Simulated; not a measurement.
## MgWSe2O (heterobilayer): band gap by G0W0 on PBEsol

Wanted: the gap of MgWSe2O (heterobilayer) with a many-body correction, and the time that it takes.

Program: an electronic-structure code. Level of theory: PBEsol, then G0W0 on it, plane waves, PAW. Results are calculated unless marked as measured.

### 1. Set-up

The cell holds 5 atoms: 1 W, 2 Se, 1 Mg and 1 O. Its edges and angles: a = 3.257 Å, b = 3.257 Å, c = 35.800 Å, α = 90.0°, β = 90.0°, γ = 120.0°. Regions: layer 1 (WSe2), 3 atoms (1 W and 2 Se); layer 2 (MgO-hc), 2 atoms (1 Mg and 1 O). Vacuum lies along c.

The structure was relaxed with PBEsol-D3(BJ). The runs that relaxed it are not among those shown. Spin-orbit coupling is left out unless a step names it. The default PAW set here is soft_2. Its files were made with PBE. The Coulomb interaction is cut off across the vacuum.

### 2. Bands along the symmetry lines

Levels along a band path and on the mesh show where this functional puts the band edges.

This step: DFT, PBEsol, plane waves, PAW.

input.yaml reads:

```yaml
crystal:
  lattice:
    - [3.2572298394, 0.0, 0.0]
    - [-1.6286149197, 2.8208437869, 0.0]
    - [0.0, 0.0, 35.8]
  atoms:
    - { symbol: W, position: [0.3333333333, 0.6666666667, 0.4584223047] }
    - { symbol: Se, position: [0.6666666667, 0.3333333333, 0.505050868] }
    - { symbol: Se, position: [0.6666666667, 0.3333333333, 0.4116829868] }
    - { symbol: Mg, position: [0.6666666667, 0.3333333333, 0.5875681297] }
    - { symbol: O, position: [0.3333333333, 0.6666666667, 0.5883170132] }
  periodic: [true, true, false]
kpoints:
  mp_grid: { grid: [6, 6, 1] }
  band_path:
    path:
      - [0, 0, 0]
      - [0.5, 0, 0]
      - [0.3333333333333, 0.3333333333333, 0]
      - [0, 0, 0]
    npoints: 10
hamiltonian:
  xc: pbesol
scf:
  occupations: { method: fermi_dirac, width: 0.02 }
  n_extra_bands: 5
output:
  eigenvalues: true
  write_density: true
  write_potential: true
  elf: true
  volumetric_format: npy
```

Launch:

```sh
$ dft run input.yaml --threads 4 --pin off --max-ram 17510MiB --backend cpu --events-out ev --progress --plain --runs-dir out
```

Numbers of over 12 decimals in the logs are rounded to 6 here.

What it wrote:

```text
scf.n_extra_bands = 5 over 31 filled bands (N_el = 62.0): the run solves 36 bands
Engine: dft, aarch64-unknown-linux-gnu
Pseudopotentials: kind: paw
Pseudopotential: W, paw, valence charge 14, recommended cutoff 420 eV (normal), W.paw
Pseudopotential: Se, paw, valence charge 16, recommended cutoff 420 eV (normal), Se.paw
Pseudopotential: Mg, paw, valence charge 10, recommended cutoff 420 eV (normal), Mg.paw
Pseudopotential: O, paw, valence charge 6, recommended cutoff 420 eV (normal), O.paw
Functional definition: PBEsol
  exchange = pbesol_x
  correlation = pbesol_c
Crystal: 5 atoms, lattice volume = 328.935 Å³
Basis set: ecut = 420 eV, 6563 PW (Γ)
Bands: 36, of which v1, the nominal top of the filled ones, is band 31 counted from 1 (30 counted from 0)
Symmetry: 6 space group operations
Space group: P3m1 (ITA 156), of the structure as read, at distance tolerance 6.9e-5 Å
k-points: 7 of 36 (time reversal used)
Non-local potential: W, projectors of the file, l = 0: 3, l = 1: 2, l = 2: 2, l = 3: 1
Non-local potential: Se, projectors of the file, l = 0: 2, l = 1: 2, l = 2: 3, l = 3: 1
Non-local potential: Mg, projectors of the file, l = 0: 3, l = 1: 2, l = 2: 1
Non-local potential: O, projectors of the file, l = 0: 2, l = 1: 2, l = 2: 1
PAW form: soft (Blöchl's): semilocal exchange-correlation on the pseudo side does not see the compensation charge
PAW frozen core: W, regenerated for the run's functional, and the local potential with it (the file was generated under x = pbe(κ = 0.804, μ = 0.219515), c = pbe(β = 0.066725))
PAW frozen core: Se, regenerated for the run's functional, and the local potential with it (the file was generated under x = pbe(κ = 0.804, μ = 0.219515), c = pbe(β = 0.066725))
PAW frozen core: Mg, regenerated for the run's functional, and the local potential with it (the file was generated under x = pbe(κ = 0.804, μ = 0.219515), c = pbe(β = 0.066725))
PAW frozen core: O, regenerated for the run's functional, and the local potential with it (the file was generated under x = pbe(κ = 0.804, μ = 0.219515), c = pbe(β = 0.066725))
PAW one-centre angular grid: W, 590 points (default); XC on 64 Gauss nodes
PAW one-centre angular grid: Se, 590 points (default); XC on 64 Gauss nodes
PAW one-centre angular grid: Mg, 110 points (default); XC on 64 Gauss nodes
PAW one-centre angular grid: O, 110 points (default); XC on 64 Gauss nodes
Initial density: superposition of atomic densities (neutral atoms: chi_scale 0, normalization atom), corrected by the library's trained network
Initial wavefunctions: pseudopotential atomic-orbital guess
Functional: x = pbesol(κ = 0.804, μ = 0.123457), c = pbesol(β = 0.046)
SCF iter   1: F=—  HF=-23581.563171 eV  |F-HF|=—  |Δ(HF+E_count)|=         —  Δρ=4.71e-3  dr2=1.03e-1  ethr=1.77e-3  ⟨swp⟩=16.6  Hψ=1569  notcnv=0
preconditioner: auto → Resta (q_TF=auto, 2.066 Å⁻¹)  ε∞=2.4  [insulator: Δε(μ)=1.733 eV  Ē_g=8.697 eV  σ=0.020 eV  W_gap=1.00  n_scr=22 (ndim 8)  ℏωp=10.4 eV  f_vac=0.725  D(μ)=0.00/eV (n_scr^D=0)  ε∞_Penn≈2.4  vacuum switching on, ρ_ref=5.5e-3 e/Å³]
SCF iter   2: F=—  HF=-23581.556528 eV  |F-HF|=—  |Δ(HF+E_count)|=   6.64e-3  Δρ=3.28e-3  dr2=1.27e-1  ethr=1.67e-4  ⟨swp⟩=4.3  Hψ=593  notcnv=0  defer=7
SCF iter   3: F=—  HF=-23581.544676 eV  |F-HF|=—  |Δ(HF+E_count)|=   1.19e-2  Δρ=1.15e-3  dr2=1.43e-2  ethr=1.67e-4  ⟨swp⟩=3.3  Hψ=373  notcnv=0  defer=7
SCF iter   4: F=—  HF=-23581.544593 eV  |F-HF|=—  |Δ(HF+E_count)|=   8.25e-5  Δρ=6.47e-4  dr2=2.29e-3  ethr=2.31e-5  ⟨swp⟩=2.9  Hψ=464  notcnv=0  defer=7
SCF iter   5: F=—  HF=-23581.545057 eV  |F-HF|=—  |Δ(HF+E_count)|=   4.64e-4  Δρ=3.27e-4  dr2=3.91e-4  ethr=3.70e-6  ⟨swp⟩=3.1  Hψ=441  notcnv=0  defer=7
SCF iter   6: F=—  HF=-23581.545164 eV  |F-HF|=—  |Δ(HF+E_count)|=   1.07e-4  Δρ=1.06e-4  dr2=3.50e-5  ethr=6.31e-7  ⟨swp⟩=3.0  Hψ=417  notcnv=0  defer=7
SCF iter   7: F=—  HF=-23581.545129 eV  |F-HF|=—  |Δ(HF+E_count)|=   3.49e-5  Δρ=2.92e-5  dr2=5.02e-6  ethr=5.64e-8  ⟨swp⟩=3.0  Hψ=480  notcnv=0  defer=7
SCF iter   8: F=—  HF=-23581.545130 eV  |F-HF|=—  |Δ(HF+E_count)|=   1.59e-6  Δρ=1.12e-5  dr2=5.11e-7  ethr=8.10e-9  ⟨swp⟩=2.9  Hψ=418  notcnv=0  defer=7
SCF iter   9: F=-23581.545131 eV  HF=-23581.545131 eV  |F-HF|=2.46e-8  |Δ(HF+E_count)|=   8.66e-7  Δρ=2.64e-6  dr2=3.58e-8  ethr=1.61e-10  ⟨swp⟩=15.1  Hψ=954  notcnv=0
SCF 1 converged in 9 iterations: F = -23581.545131 eV  dr2 = 3.58e-8
  greatest PAW one-centre occupation: 1.000 electrons in one spin orbital (limit 2), on the Mg atom at site 3 (counted from 0), in its partial waves of l = 1
NSCF: frozen V_eff on 31 k-points
WARN: The output density's exchange-correlation potential varies sharply where the density is thin. Do not read a vacuum level from v_tot or v_xc, or from such a field of the output density. On a cell that repeats whose density bears no net charge and no dipole along the vacuum's axis use v_es (v_loc + v_h of the components); under efield.dipole_correction with no amplitude use v_es + v_field, which holds any externa [...]
SCF converged after 9 iterations
Free energy (F): -23581.545131 eV
Harris-Foulkes:  -23581.545131 eV  (|F-HF|=2.46e-8)
Internal energy: -23581.545131 eV  (E = F + TS)
E sigma→0 (E₀):  -23581.545131 eV
Fermi energy:    -4.389018 eV
--- Per-component energies (eV) ---
  E_band       = -2164.261166
  E_kinetic    = 943.849130
  E_local      = -242073.386155  (includes V_loc(G=0)·N_el)
  E_nonlocal   = -1036.814699
  E_hartree    = 120161.989210
  E_xc         = -576.037921
  E_vxc        = -568.937064  (∫ρ·V_xc dr)
  E_paw        = -12605.019954  (= ΣΔE_a)
  E_vpaw       = 247.045745  (= ΣTr[D̂ρ^β])
  E_aug_tail   = 0.001190  (compensation charges beyond the density's cutoff)
  E_ewald      = 111601.541224
  E_core_change = 2.332843  (= ΣΔE_core)
  E_smearing   = -0.000000  (= −TS)
  E_closure    = 0.000000  (closes the sum)
  Σ components = -23581.545131   (vs F -23581.545131, Δ=0.00e0)
--- Band table (eV; the first three rows and the last of 7) ---
  k-point 0: bands = [... 27 lower, -6.4030, -5.9968, -5.9968, -5.5036, -2.1493, -2.1493, -1.9596, -1.9596, ... 1 higher]
  k-point 1: bands = [... 27 lower, -6.6096, -6.1889, -6.0553, -5.6794, -3.0611, -2.5974, -2.4288, -1.5408, ... 1 higher]
  k-point 2: bands = [... 27 lower, -6.5634, -6.4016, -6.1520, -5.9671, -3.0341, -2.8240, -1.9047, -0.8598, ... 1 higher]
  k-point 6: bands = [... 27 lower, -7.4196, -7.1019, -5.7345, -5.2386, -3.5019, -2.4743, -1.6771, -0.1429, ... 1 higher]
```

It took 7 s on 4 threads of Arm Neoverse V1, shared host; peak memory 0.71 GiB.

Reading the cycles: dr2 is the Hartree energy of the density residual (eV), the measure of convergence; HF is the Harris–Foulkes estimate of the energy, which meets the free energy F at convergence.

This step gave:

```yaml
filled_bands: 31
gap: 1.724 eV
valence_top_at: K
conduction_bottom_at: k = (0.167, 0.167, 0.000)
least_direct_gap: 1.737 eV
cell_height: 35.8 Å
thickness_between_outer_atoms: 6.323 Å
ionisation_potential_top_face: 5.338 eV
electron_affinity_top_face: 3.614 eV
```

Over mesh and path the gap is 1.724 eV, from k = (0.333, 0.333, 0.000) to k = (0.167, 0.167, 0.000). The least direct gap found is 1.737 eV, at k = (0.333, 0.333, 0.000). The program's warnings for this run: xc potential rough in thin density.

The electronic bands at the labelled points (eV, zero at the top of the highest nominally filled band):

| point | band 28 | band 29 | band 30 | band 31 | band 32 | band 33 | band 34 | band 35 |
| --- | --- | --- | --- | --- | --- | --- | --- | --- |
| Γ | -1.16 | -0.76 | -0.76 | -0.27 | 3.09 | 3.09 | 3.28 | 3.28 |
| halfway | -1.53 | -1.09 | -0.87 | -0.75 | 1.99 | 2.52 | 2.89 | 4.11 |
| M | -1.06 | -1.02 | -0.80 | -0.62 | 2.58 | 2.89 | 3.78 | 4.48 |
| halfway | -2.15 | -1.36 | -0.56 | -0.38 | 2.32 | 3.16 | 3.35 | 4.45 |
| K | -2.18 | -1.86 | -0.50 | 0.00 | 1.74 | 2.76 | 3.56 | 5.10 |
| halfway | -1.41 | -1.04 | -0.88 | -0.70 | 1.72 | 2.57 | 2.69 | 4.36 |
| Γ | -1.16 | -0.76 | -0.76 | -0.27 | 3.09 | 3.09 | 3.28 | 3.28 |

Valence density in the ca plane at fractional y = 0.333, with atoms of Se and Mg within 0.2 Å of it. It is the smooth field of the valence electrons, not physical close to the nuclei.

Ten steps, logarithmic in the rise over the least value, from '0' (0 e/Å³) to '9' (32 e/Å³), each cell a mean:
```
00000001233211112233210001210000000000000000
00000013686311112686310004762000000000000000
00000014897311113798420016983000000000000000
00000013675211112576310004662000000000000000
00000001232211112232110001110000000000000000
00000000111112211111000001110000000000000000
00000000001112211100000001111000000000000000
00000000111112211111000001110000000000000000
```
Columns run along c (16.0 Å, from fractional 0.32 to 0.77 of the cell), rows up along a (3.3 Å). Atoms in or near the plane, at fractional coordinates: Se at (0.51, 0.67), Se at (0.41, 0.67), Mg at (0.59, 0.67).

ELF in the ca plane at fractional y = 0.333, with atoms of Se and Mg within 0.2 Å of it. It is the smooth field of the valence electrons, not physical close to the nuclei.

Ten even steps from '0' (0.00) to '9' (0.89), each cell a mean:
```
00014789888742247888873000110100000000000000
00147999746752257647996103442000000000000000
00247999524752257425997114233000000000000000
00136999756752257657995102331000000000000000
00013688888742246888862011111110000000000000
00000134555322323555320135665421000000000000
00000001122113321221100146776421000000000000
00000234565422224565420135555321000000000000
```
Columns run along c (16.0 Å, from fractional 0.32 to 0.77 of the cell), rows up along a (3.3 Å). Atoms in or near the plane, at fractional coordinates: Se at (0.51, 0.67), Se at (0.41, 0.67), Mg at (0.59, 0.67).

### 3. One-shot GW

G0W0 replaces the xc potential by a self-energy built once from the orbitals of the start. Levels are corrected in the window of bands that the input names, at points of the mesh.

This step: G0W0 on PBEsol, plane waves, PAW.

input.yaml, the sections that differ from step 2:

```yaml
kpoints:
  mp_grid: { grid: [6, 6, 1] }
scf:
  occupations: { method: fixed }
  convergence: { dr2_threshold: 1.0e-10 }
gw:
  n_empty_bands: 485
  ecut_chi: 75.0
  qp_bands: [v2, c2]
  qp_kpoints: band_edges
  screening: { model: contour_deformation }
# crystal, hamiltonian: as in step 2
# output: removed
```

What it wrote:

```text
[...]
Crystal: 5 atoms, lattice volume = 328.935 Å³
Basis set: ecut = 420 eV, 6563 PW (Γ)
Bands: 38, of which v1, the nominal top of the filled ones, is band 31 counted from 1 (30 counted from 0)
Symmetry: 6 space group operations
[...]
k-points: 7 of 36 (time reversal used)
[...]
SCF iter   1: F=—  HF=-23581.558079 eV  |F-HF|=—  |Δ(HF+E_count)|=         —  Δρ=4.48e-3  dr2=9.81e-2  ethr=1.77e-3  ⟨swp⟩=7.1  Hψ=1112  notcnv=0  defer=35
[...]
SCF iter  14: F=-23581.545131 eV  HF=-23581.545131 eV  |F-HF|=2.69e-10  |Δ(HF+E_count)|=  1.46e-10  Δρ=2.62e-8  dr2=1.63e-11  ethr=1.00e-12  ⟨swp⟩=1.7  Hψ=582  notcnv=0
SCF 1 converged in 14 iterations: F = -23581.545131 eV  dr2 = 1.63e-11
[...]
NSCF: frozen V_eff on 7 k-points
G₀W₀ screening: q 1/7
[... further progress lines ...]
SCF converged after 14 iterations
Free energy (F): -23581.545131 eV
[...]
Internal energy: -23581.545131 eV  (E = F + TS)
E sigma→0 (E₀):  -23581.545131 eV
Fermi energy:    -5.238676 eV
[...]
--- Band table (eV; the first three rows and the last of 7) ---
  k-point 0: bands = [... 27 lower, -6.4030, -5.9969, -5.9969, -5.5037, -2.1493, -2.1493, -1.9596 (-1.9596°), -1.9596 (-1.9596°), ... 3 higher]
  k-point 1: bands = [... 27 lower, -6.6097, -6.1889, -6.0554, -5.6795, -3.0611, -2.5974, -2.4288, -1.5408 (-1.5408°), ... 3 higher]
  k-point 2: bands = [... 27 lower, -6.5634, -6.4016, -6.1521, -5.9672, -3.0342, -2.8240, -1.9048, -0.8598, ... 3 higher]
  k-point 6: bands = [... 27 lower, -7.4197, -7.1020, -5.7346, -5.2387, -3.5020, -2.4743, -1.6772, -0.1429, ... 3 higher]
  ° read free of the cell's end (the report's vacuum.weakly_bound_levels)
--- G₀W₀: contour deformation, 7 samples at zero and on the imaginary axis and 1 off it, 36 q-points, 485 empty bands' worth ---
  eigenvalues of the whole cell's RPA ε∞ on this k-mesh (on a slab, of 1 + 4πα/V) = 1.2146, 3.8009, 3.8009; static W/v taken at q = 0 is 0.444464
  gw.qp_kpoints: band_edges: 7 of 7 stored k-points solved, in 1 pass; an edge of the gap read off the rows below is read off those points alone
    ik  band        ε_KS         Σx   Σc(E_QP)       V_xc       Z   E_QP_lin       E_QP  E_QP is
     0    30     -5.9969   -25.9255     5.0756   -20.0119  0.6842    -6.8716    -6.8349  root
     0    31     -5.5037   -19.3364     1.5354   -17.5023  0.7275    -5.8049    -5.8024  root
     0    32     -2.1493   -13.8111    -3.8207   -18.2852  0.7395    -1.4818    -1.4959  root
     0    33     -2.1493   -13.8111    -3.8207   -18.2852  0.7395    -1.4818    -1.4959  root
     1    30     -6.0554   -25.9077     5.0973   -19.9586  0.6830    -6.9461    -6.9072  root
     1    31     -5.6795   -20.5104     2.0226   -18.1428  0.7194    -6.0281    -6.0244  root
     1    32     -3.0611   -12.9728    -3.4936   -17.0122  0.7433    -2.5067    -2.5154  root
     1    33     -2.5974   -13.7613    -3.8770   -18.3266  0.7474    -1.8949    -1.9091  root
     2    30     -6.1521   -25.4617     4.8857   -19.7390  0.6850    -7.0265    -6.9891  root
     2    31     -5.9672   -22.8142     4.2950   -17.7505  0.6764    -6.7713    -6.7358  root
     2    32     -3.0342   -13.8395    -3.7455   -18.1662  0.7353    -2.4427    -2.4531  root
     2    33     -2.8240   -15.3317    -3.9472   -19.9349  0.7277    -2.1538    -2.1680  root
     3    30     -6.0351   -19.7278     2.2184   -17.1057  0.7357    -6.4437    -6.4388  root
     3    31     -5.8582   -23.4532     4.6526   -17.9868  0.6722    -6.7125    -6.6720  root
     3    32     -2.6566   -16.5901    -4.3826   -21.6937  0.7172    -1.9165    -1.9356  root
     3    33     -2.3473   -14.8280    -4.3646   -19.8243  0.7161    -1.6986    -1.7155  root
     4    30     -6.1194   -20.4931     2.3729   -17.7140  0.7080    -6.5320    -6.5256  root
     4    31     -5.9372   -21.5635     2.9576   -18.0903  0.7015    -6.4640    -6.4528  root
     4    32     -3.5142   -13.4516    -3.3331   -17.3227  0.7442    -2.9687    -2.9762  root
     4    33     -2.6708   -14.6149    -4.0592   -19.3083  0.7275    -2.0224    -2.0366  root
     5    30     -5.8663   -22.4973     3.9475   -17.8445  0.6831    -6.5984    -6.5717  root
     5    31     -5.7365   -19.5913     1.6179   -17.6925  0.7240    -6.0197    -6.0174  root
     5    32     -2.9957   -14.7806    -3.7185   -19.0987  0.7325    -2.3850    -2.3961  root
     5    33     -2.2840   -15.9623    -4.6070   -21.2696  0.7113    -1.5620    -1.5837  root
     6    30     -5.7346   -23.8522     4.7116   -18.3332  0.6738    -6.5801    -6.5420  root
     6    31     -5.2387   -18.5107     0.4619   -17.9591  0.7378    -5.3285    -5.3283  root
     6    32     -3.5020   -15.5949    -3.6511   -19.9086  0.7342    -2.8274    -2.8393  root
     6    33     -2.4743   -12.4831    -3.9802   -17.0797  0.7448    -1.8463    -1.8580  root
```

Run time: 6.2 min. Hardware: 4 threads; peak memory 5.3 GiB; 24 min of CPU time.

Numbers from this step:

```yaml
bands_summed: 516
plane_waves_in_the_screening_matrix: 459
q_points_in_the_mesh: 36
g0w0_gap_over_the_corrected_points: 2.352 eV
k_of_the_valence_top: 0.3333, 0.3333, 0
k_of_the_conduction_bottom: 0.1667, 0.1667, 0
starting_gap_on_the_mesh: 1.724 eV
z_at_the_valence_top: 0.7378
z_at_the_conduction_bottom: 0.7442
least_direct_g0w0_gap_over_the_corrected_points: 2.489 eV
```

Over all 7 irreducible mesh points the G0W0 gap is 2.352 eV, from k = (0.333, 0.333, 0.000) to k = (0.167, 0.167, 0.000). The PBEsol gap of this run on the mesh is 1.724 eV. The two states that bound the G0W0 gap lie that far apart at the start, so the correction of the gap is 2.352 − 1.724 = +0.628 eV.

Labels follow the order of the start: v1 is the top filled band, c1 the lowest empty one; levels that stay degenerate share a row, the window can cut a multiplet, doubted levels are not marked in this list, bands outside the window were not corrected, and the list may be a part of the corrected levels. Levels before and after the correction, in eV, zero at the valence-band top of each column:

|  | conduction bottom | valence top |
| --- | --- | --- |
| Kohn-Sham | 1.72 | 0.00 |
| G0W0 | 2.35 | 0.00 |

|  | level | occupation | energy (eV) |
| --- | --- | --- | --- |
| Kohn-Sham | (0.167 0.167 0) v2 | 2 | -0.881 |
| Kohn-Sham | (0.167 0.167 0) v1 | 2 | -0.699 |
| Kohn-Sham | (0.167 0.167 0) c1 | 0 | 1.724 |
| Kohn-Sham | (0.167 0.167 0) c2 | 0 | 2.568 |
| Kohn-Sham | (0.333 0.333 0) v2 | 2 | -0.496 |
| Kohn-Sham | (0.333 0.333 0) v1 | 2 | 0.000 |
| Kohn-Sham | (0.333 0.333 0) c1 | 0 | 1.737 |
| Kohn-Sham | (0.333 0.333 0) c2 | 0 | 2.764 |
| G0W0 | (0.167 0.167 0) v2 | 2 | -1.197 |
| G0W0 | (0.167 0.167 0) v1 | 2 | -1.124 |
| G0W0 | (0.167 0.167 0) c1 | 0 | 2.352 |
| G0W0 | (0.167 0.167 0) c2 | 0 | 3.292 |
| G0W0 | (0.333 0.333 0) v2 | 2 | -1.214 |
| G0W0 | (0.333 0.333 0) v1 | 2 | 0.000 |
| G0W0 | (0.333 0.333 0) c1 | 0 | 2.489 |
| G0W0 | (0.333 0.333 0) c2 | 0 | 3.470 |

The parts of the quasiparticle energy for the two states that bound the G0W0 gap, in eV on the run's own scale (QP = start + Σx + Σc − Vxc, with Σc at the quasiparticle energy):

| edge | k | band | start | Σx | Σc | Vxc | Z | QP |
| --- | --- | --- | --- | --- | --- | --- | --- | --- |
| valence top | (0.333, 0.333, 0.000) | 31 | −5.239 | −18.511 | 0.462 | −17.959 | 0.738 | −5.328 |
| conduction bottom | (0.167, 0.167, 0.000) | 32 | −3.514 | −13.452 | −3.333 | −17.323 | 0.744 | −2.976 |

(Part 1 of 2 ends here.)

[Paths, hosts, dates, memory and timing lines, banners, echoed tables and standing remarks are left out of the program output.]

[Logs are printed without paths, hosts, clocks, repeated set-up lines and the standing remarks that a program may print on its own settings, such as how far it seeks lower states.]

[Runs of the session that timed out or met a known fault of the program may be left out.]

[Cells called generated may have been cut or substituted from an entry of the Crystallography Open Database or the Materials Project.]

[Hosts, paths, dates, database ids (printed as entryN), source tags and the programs' standing remarks are cut or masked in the printed files.]
